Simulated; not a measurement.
Two G0W0 runs on GeSe (puckered layers in the stacking of the orthorhombic crystal).

The cell holds 8 atoms: 4 Ge and 4 Se. Its edges and angles: a = 4.333 Å, b = 3.921 Å, c = 39.400 Å, α = 90.0°, β = 90.0°, γ = 90.0°. Regions: layer 1, 4 atoms (2 Ge and 2 Se); layer 2, 4 atoms (2 Ge and 2 Se). Vacuum lies along c.

```xyz
8
Lattice="4.3329 0.0000 0.0000 0.0000 3.9208 0.0000 0.0000 0.0000 39.4000" Properties=species:S:1:pos:R:3
Ge    0.4270    0.9802   15.6493
Ge    2.6085    2.9406   18.2501
Se    2.1744    2.9406   15.7167
Se    4.3473    0.9802   18.1507
Ge    3.9059    2.9406   23.7507
Ge    1.7244    0.9802   21.1499
Se    2.1585    0.9802   23.6833
Se   -0.0144    2.9406   21.2493
```

The structure was relaxed with PBE-D3(BJ). The runs that relaxed it are not among those shown. PAW set soft_2, made with PBE.

The first (start PBE, 6×6×1 mesh, 1297 empty bands, screening to 90 eV; 1 × NVIDIA H100 80GB HBM3 (shared by 6 runs) with 3 threads of AMD EPYC 7R13 (Zen 3), shared host) gave, on its mesh: starting gap 1.22 eV, G0W0 gap 1.71 eV, mean of 1 + 4πα/V (set by the cell height) 3.94, 6.8 min.

The second gave: starting gap 1.22 eV, G0W0 gap 1.58 eV, mean of 1 + 4πα/V (set by the cell height) 3.97, 3.6 min.

Question: What was changed in the input? Choose among start, files, mesh, bands and cutoff, frequency model or another key.

Changed: empty bands from 1297 to 537 and screening cutoff (eV) from 90.0 to 50. The starting gap stayed, which rules out the functional and points to the GW step. Other changes could give like numbers; this is the one that was made.

Limits: not at the basis limit; coarse mesh for a sheet; no spin-orbit coupling.

[Paths, hosts, dates, memory and timing lines, banners, echoed tables and standing remarks are left out of the program output.]

[Logs are printed without paths, hosts, clocks, repeated set-up lines and the standing remarks that a program may print on its own settings, such as how far it seeks lower states.]

[Runs of the session that timed out or met a known fault of the program may be left out.]

[Cells called generated may have been cut or substituted from an entry of the Crystallography Open Database or the Materials Project.]

[Hosts, paths, dates, database ids (printed as entryN), source tags and the programs' standing remarks are cut or masked in the printed files.]
